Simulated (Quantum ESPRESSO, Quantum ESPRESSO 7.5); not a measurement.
## Al(110), 5 layers against a metal electrode, stepped through the charge of the slab

Wanted: a table for Al(110), 5 layers against a metal electrode against the charge of the slab, and what can be fitted to it.

Program: Quantum ESPRESSO 7.5. Level of theory: plane-wave DFT, PBE, GBRV ultrasoft pseudopotentials. Results are calculated unless marked as measured.

## (1) The starting structure

It takes space group Fm-3m (No. 225, cubic). The conventional cell has a = 4.050 Å, b = 4.050 Å, c = 4.050 Å, α = 90.00°, β = 90.00°, γ = 90.00°. Nearest to Al lie 12 Al at 2.86 Å.

Set-up: The slab is relaxed neutral, then held. ESM with bc3: vacuum below and a metal electrode about 6 Å above the top atoms. Cold smearing of 0.02 Ry. Charges are set per cell from the starting area. The slabs take the lattice constants of the bulk relaxed by the same program.

Members 2, 3, 4.5, 6, 7 and 8 took the same steps and show in the table alone.

## (2) Relaxing cell and ions of the reference

The bulk crystal is relaxed in cell and atoms; the members are built on its lattice constants.

File ref.vc.in:

```
&control
  prefix = 'ref.vc'
  outdir = './out'
  pseudo_dir = './pseudo'
  nstep = 40
  forc_conv_thr = 0.0003
  calculation = 'vc-relax'
/
&system
  ibrav = 0
  nat = 1
  ntyp = 1
  ecutwfc = 50
  ecutrho = 250
  occupations = 'smearing'
  smearing = 'mv'
  degauss = 0.02
/
&electrons
  conv_thr = 1e-09
  mixing_beta = 0.4
  electron_maxstep = 120
/
&ions
/
&cell
  press_conv_thr = 0.3
/
ATOMIC_SPECIES
  Al  26.9815  al_pbe_v1.uspp.F.UPF
CELL_PARAMETERS angstrom
  0.00000000000000 2.02500000000000 2.02500000000000
  2.02500000000000 0.00000000000000 2.02500000000000
  2.02500000000000 2.02500000000000 0.00000000000000
ATOMIC_POSITIONS crystal
  Al  0.000000000000 0.000000000000 0.000000000000
K_POINTS automatic
  17 17 17 0 0 0
```

Launch:

```console
OMP_NUM_THREADS=1 mpirun -n 2 pw.x -nk 2 -in ref.vc.in > ref.vc.out
```

Log:

```text
Program PWSCF v.7.5 starts
[citation notice left out]

     Parallel version (MPI & OpenMP), running on       2 processor cores
     Number of MPI processes:                 2
     Threads/MPI process:                     1

     MPI processes distributed on     1 nodes
[...]
Current dimensions of program PWSCF are:
     Max number of different atomic species (ntypx) = 10
     Max number of k-points (npk) =  40000
     Max angular momentum in pseudopotentials (lmaxx) =  4
     Message from routine setup:
     using ibrav=0 with symmetry is DISCOURAGED, use correct ibrav instead

     K-points division:     npool     =       2
     Subspace diagonalization in iterative solution of the eigenvalue problem:
     a serial algorithm will be used

     G-vector sticks info
     --------------------
     sticks:   dense  smooth     PW     G-vecs:    dense   smooth      PW
     Sum         499     409    127                 7391     5329     965

     Using Slab Decomposition

     bravais-lattice index     =            0
     lattice parameter (alat)  =       5.4118  a.u.
     unit-cell volume          =     112.0732 (a.u.)^3
     number of atoms/cell      =            1
     number of atomic types    =            1
     number of electrons       =         3.00
     number of Kohn-Sham states=            6
     kinetic-energy cutoff     =      50.0000  Ry
     charge density cutoff     =     250.0000  Ry
     scf convergence threshold =      1.0E-09
     mixing beta               =       0.4000
     number of iterations used =            8  plain     mixing
     energy convergence thresh.=      1.0E-04
     force convergence thresh. =      3.0E-04
     press convergence thresh. =      3.0E-01
     Exchange-correlation= SLA  PW   PBE  PBE
                           (   1   4   3   4   0   0   0)
     nstep                     =           40

     celldm(1)=   5.411765  celldm(2)=   0.000000  celldm(3)=   0.000000
     celldm(4)=   0.000000  celldm(5)=   0.000000  celldm(6)=   0.000000

     crystal axes: (cart. coord. in units of alat)
               a(1) = (   0.000000   0.707107   0.707107 )
               a(2) = (   0.707107   0.000000   0.707107 )
               a(3) = (   0.707107   0.707107   0.000000 )

     reciprocal axes: (cart. coord. in units 2 pi/alat)
               b(1) = ( -0.707107  0.707107  0.707107 )
               b(2) = (  0.707107 -0.707107  0.707107 )
               b(3) = (  0.707107  0.707107 -0.707107 )

     PseudoPot. # 1 for Al read from file:
     ./pseudo/al_pbe_v1.uspp.F.UPF
     Pseudo is Ultrasoft + core correction, Zval =  3.0
     Generated by new atomic code, or converted to UPF format
     Using radial grid of  893 points,  3 beta functions with:
                l(1) =   0
                l(2) =   1
                l(3) =   2
     Q(r) pseudized with  8 coefficients,  rinner =    0.900   0.900   0.900
                                                       0.900   0.900

     atomic species   valence    mass     pseudopotential
     Al                3.00    26.98150     Al( 1.00)

     48 Sym. Ops., with inversion, found

   Cartesian axes

     site n.     atom                  positions (alat units)
         1        Al     tau(   1) = (   0.0000000   0.0000000   0.0000000  )

     number of k points=   165  Marzari-Vanderbilt smearing, width (Ry)=  0.0200

     Number of k-points >= 100: set verbosity='high' to print them.

     Dense  grid:     7391 G-vectors     FFT dimensions: (  27,  27,  27)

     Smooth grid:     5329 G-vectors     FFT dimensions: (  25,  25,  25)

     Estimated max dynamical RAM per process >      14.63 MB

     Estimated total dynamical RAM >      27.45 MB

     Initial potential from superposition of free atoms

     starting charge       2.9975, renormalised to       3.0000
     Starting wfcs are    4 randomized atomic wfcs +    2 random wfcs

     total cpu time spent up to now is        0.4 secs

     per-process dynamical memory:    14.8 Mb

     Self-consistent Calculation

     iteration #  1     ecut=    50.00 Ry     beta= 0.40
     Davidson diagonalization with overlap
     ethr =  1.00E-02,  avg # of iterations =  5.6

     Threshold (ethr) on eigenvalues was too large:
     Diagonalizing with lowered threshold

     Davidson diagonalization with overlap
     ethr =  2.07E-04,  avg # of iterations =  2.2

     total cpu time spent up to now is        1.3 secs

     total energy              =      -6.70845998 Ry
     estimated scf accuracy    <       0.00619840 Ry

     iteration #  2     ecut=    50.00 Ry     beta= 0.40
[...]
total energy              =      -6.70782067 Ry
     estimated scf accuracy    <       0.00200159 Ry

     iteration #  3     ecut=    50.00 Ry     beta= 0.40
[...]
total energy              =      -6.70789330 Ry
     estimated scf accuracy    <       0.00000515 Ry

     iteration #  4     ecut=    50.00 Ry     beta= 0.40
[...]
c_bands:  1 eigenvalues not converged
[...]
total energy              =      -6.70789416 Ry
     estimated scf accuracy    <       0.00000007 Ry

     iteration #  5     ecut=    50.00 Ry     beta= 0.40
[...]
total energy              =      -6.70789416 Ry
     estimated scf accuracy    <          3.1E-09 Ry

     iteration #  6     ecut=    50.00 Ry     beta= 0.40
[...]
End of self-consistent calculation

     Number of k-points >= 100: set verbosity='high' to print the bands.

     the Fermi energy is     7.8265 ev

!    total energy              =      -6.70789416 Ry
     estimated scf accuracy    <          7.6E-11 Ry
     smearing contrib. (-TS)   =       0.00012297 Ry
     internal energy E=F+TS    =      -6.70801713 Ry

     The total energy is F=E-TS. E is the sum of the following terms:
     one-electron contribution =       2.96505473 Ry
     hartree contribution      =       0.00835307 Ry
     xc contribution           =      -4.28985932 Ry
     ewald contribution        =      -5.39156561 Ry

     convergence has been achieved in   6 iterations

     Forces acting on atoms (cartesian axes, Ry/au):

     atom    1 type  1   force =     0.00000000    0.00000000    0.00000000

     Total force =     0.000000     Total SCF correction =     0.000000

     Computing stress (Cartesian axis) and pressure

[...]
smearing contrib. (-TS)   =       0.00011864 Ry
     internal energy E=F+TS    =      -6.70803110 Ry

     The total energy is F=E-TS. E is the sum of the following terms:
     one-electron contribution =       2.98314001 Ry
     hartree contribution      =       0.00840632 Ry
     xc contribution           =      -4.29406407 Ry
     ewald contribution        =      -5.40551337 Ry

     convergence has been achieved in   4 iterations

     Forces acting on atoms (cartesian axes, Ry/au):

     atom    1 type  1   force =     0.00000000    0.00000000    0.00000000

     Total force =     0.000000     Total SCF correction =     0.000000

     Computing stress (Cartesian axis) and pressure

          total   stress  (Ry/bohr**3)                   (kbar)     P=       -0.10
  -0.00000070   0.00000000  -0.00000000           -0.10        0.00       -0.00
   0.00000000  -0.00000070   0.00000000            0.00       -0.10        0.00
   0.00000000   0.00000000  -0.00000070            0.00        0.00       -0.10

     Energy error            =      6.8E-06 Ry
     Gradient error          =      0.0E+00 Ry/Bohr
     Cell gradient error     =      1.0E-01 kbar

     bfgs converged in   3 scf cycles and   2 bfgs steps
     (criteria: energy <  1.0E-04 Ry, force <  3.0E-04 Ry/Bohr, cell <  3.0E-01 kbar)

     End of BFGS Geometry Optimization

     Final enthalpy           =      -6.7079124679 Ry

     File ./out/ref.vc.bfgs deleted, as requested
Begin final coordinates
     new unit-cell volume =    111.20787 a.u.^3 (    16.47931 Ang^3 )
     density =      2.71879 g/cm^3

CELL_PARAMETERS (angstrom)
   0.000000000   2.019774927   2.019774927
   2.019774927  -0.000000000   2.019774927
   2.019774927   2.019774927   0.000000000

ATOMIC_POSITIONS (crystal)
Al               0.0000000000        0.0000000000        0.0000000000
End final coordinates

[...]
Final scf calculation at the relaxed structure.
     The G-vectors are recalculated for the final unit cell
     Results may differ from those at the preceding step.

     G-vector sticks info
     --------------------
     sticks:   dense  smooth     PW     G-vecs:    dense   smooth      PW
     Sum         499     397    127                 7391     5209     965

     Using Slab Decomposition

     bravais-lattice index     =            0
     lattice parameter (alat)  =       5.4118  a.u.
     unit-cell volume          =     111.2079 (a.u.)^3
     number of atoms/cell      =            1
     number of atomic types    =            1
     number of electrons       =         3.00
     number of Kohn-Sham states=            6
     kinetic-energy cutoff     =      50.0000  Ry
     charge density cutoff     =     250.0000  Ry
     scf convergence threshold =      1.0E-11
     mixing beta               =       0.4000
     number of iterations used =            8  plain     mixing
     press convergence thresh. =      3.0E-01
     Exchange-correlation= SLA  PW   PBE  PBE
                           (   1   4   3   4   0   0   0)

     celldm(1)=   5.411765  celldm(2)=   0.000000  celldm(3)=   0.000000
     celldm(4)=   0.000000  celldm(5)=   0.000000  celldm(6)=   0.000000

     crystal axes: (cart. coord. in units of alat)
               a(1) = (   0.000000   0.705282   0.705282 )
               a(2) = (   0.705282  -0.000000   0.705282 )
               a(3) = (   0.705282   0.705282   0.000000 )

     reciprocal axes: (cart. coord. in units 2 pi/alat)
               b(1) = ( -0.708936  0.708936  0.708936 )
               b(2) = (  0.708936 -0.708936  0.708936 )
               b(3) = (  0.708936  0.708936 -0.708936 )

     PseudoPot. # 1 for Al read from file:
     ./pseudo/al_pbe_v1.uspp.F.UPF
     Pseudo is Ultrasoft + core correction, Zval =  3.0
     Generated by new atomic code, or converted to UPF format
     Using radial grid of  893 points,  3 beta functions with:
                l(1) =   0
                l(2) =   1
                l(3) =   2
     Q(r) pseudized with  8 coefficients,  rinner =    0.900   0.900   0.900
                                                       0.900   0.900

     atomic species   valence    mass     pseudopotential
     Al                3.00    26.98150     Al( 1.00)

     48 Sym. Ops., with inversion, found

   Cartesian axes

     site n.     atom                  positions (alat units)
         1        Al     tau(   1) = (   0.0000000   0.0000000   0.0000000  )

     number of k points=   165  Marzari-Vanderbilt smearing, width (Ry)=  0.0200

     Number of k-points >= 100: set verbosity='high' to print them.

     Dense  grid:     7391 G-vectors     FFT dimensions: (  27,  27,  27)

     Smooth grid:     5209 G-vectors     FFT dimensions: (  25,  25,  25)

     Estimated max dynamical RAM per process >      14.64 MB

     Estimated total dynamical RAM >      27.48 MB

     Initial potential from superposition of free atoms

     starting charge       2.9975, renormalised to       3.0000
     Starting wfcs are    4 randomized atomic wfcs +    2 random wfcs

     total cpu time spent up to now is        6.3 secs

     per-process dynamical memory:    19.2 Mb

     Self-consistent Calculation

     iteration #  1     ecut=    50.00 Ry     beta= 0.40
     Davidson diagonalization with overlap
     c_bands:  1 eigenvalues not converged
     c_bands:  1 eigenvalues not converged
     c_bands:  2 eigenvalues not converged
     c_bands:  1 eigenvalues not converged
     c_bands:  1 eigenvalues not converged
     c_bands:  1 eigenvalues not converged
     c_bands:  1 eigenvalues not converged
     c_bands:  2 eigenvalues not converged
     c_bands:  1 eigenvalues not converged
     c_bands:  1 eigenvalues not converged
     c_bands:  1 eigenvalues not converged
     c_bands:  1 eigenvalues not converged
     c_bands:  1 eigenvalues not converged
     c_bands:  1 eigenvalues not converged
     c_bands:  1 eigenvalues not converged
     c_bands:  1 eigenvalues not converged
     c_bands:  1 eigenvalues not converged
     ethr =  1.00E-06,  avg # of iterations = 14.1

     total cpu time spent up to now is        7.6 secs

     total energy              =      -6.70848631 Ry
     estimated scf accuracy    <       0.00618210 Ry

[...]
iteration #  7     ecut=    50.00 Ry     beta= 0.40
[...]
End of self-consistent calculation

     Number of k-points >= 100: set verbosity='high' to print the bands.

     the Fermi energy is     7.9081 ev

!    total energy              =      -6.70791235 Ry
     estimated scf accuracy    <          5.6E-14 Ry
     smearing contrib. (-TS)   =       0.00011864 Ry
     internal energy E=F+TS    =      -6.70803098 Ry

     The total energy is F=E-TS. E is the sum of the following terms:
     one-electron contribution =       2.98314010 Ry
     hartree contribution      =       0.00840633 Ry
     xc contribution           =      -4.29406405 Ry
     ewald contribution        =      -5.40551337 Ry

     convergence has been achieved in   7 iterations

     Forces acting on atoms (cartesian axes, Ry/au):

     atom    1 type  1   force =     0.00000000    0.00000000    0.00000000

     Total force =     0.000000     Total SCF correction =     0.000000

     Computing stress (Cartesian axis) and pressure

          total   stress  (Ry/bohr**3)                   (kbar)     P=       -0.10
  -0.00000070   0.00000000  -0.00000000           -0.10        0.00       -0.00
   0.00000000  -0.00000070   0.00000000            0.00       -0.10        0.00
  -0.00000000   0.00000000  -0.00000070           -0.00        0.00       -0.10

[...]
=------------------------------------------------------------------------------=
   JOB DONE.
=------------------------------------------------------------------------------=
```

Wall time 10 s (2 MPI ranks of Arm Neoverse V2, shared host); peak memory 0.11 GiB; 20 s of CPU time.

Relaxation path:

| step | energy less that of the first step (eV) | largest force (eV/Å) | volume (Å³) |
| --- | --- | --- | --- |
| 1 | 0.0000 | 0.0000 | 16.61 |
| 2 | -0.0002 | 0.0000 | 16.56 |
| 3 | -0.0002 | 0.0000 | 16.48 |
| 4 | -0.0002 | 0.0000 | 16.48 |

| conventional cell, symmetrised | before | after | change |
| --- | --- | --- | --- |
| a (Å) | 4.050 | 4.040 | -0.3 % |
| b (Å) | 4.050 | 4.040 | -0.3 % |
| c (Å) | 4.050 | 4.040 | -0.3 % |
| volume (Å³/atom) | 16.61 | 16.48 | -0.8 % |

Final coordinates:

```cif
data_structure
_symmetry_space_group_name_H-M 'P 1'
_symmetry_Int_Tables_number 1
_cell_length_a 2.8564
_cell_length_b 2.8564
_cell_length_c 2.8564
_cell_angle_alpha 60.000
_cell_angle_beta 60.000
_cell_angle_gamma 60.000
_cell_volume 16.48
loop_
_atom_site_label
_atom_site_type_symbol
_atom_site_fract_x
_atom_site_fract_y
_atom_site_fract_z
_atom_site_occupancy
Al1 Al 0.00000 0.00000 0.00000 1
```

 The last row is no step: it is a fresh SCF in the final cell with a new plane-wave basis, +0 meV from the row before.

Read from the output:

| Item | Value |
| --- | --- |
| free energy | -91.2658 eV |
| Fermi energy | 7.908 eV |

[end of part 1 of 4]

[Logs are printed without paths, hosts, clocks, repeated set-up lines and the standing remarks that a program may print on its own settings, such as how far it seeks lower states.]

[Hosts, paths, dates, database ids (printed as entryN), source tags and the programs' standing remarks are cut or masked in the printed files.]

[Maps of the electrostatic potential energy from the unnamed code leave out the sawtooth potential of an applied field or a dipole correction, so their vacuum need not be flat; planar profiles and work functions include it.]
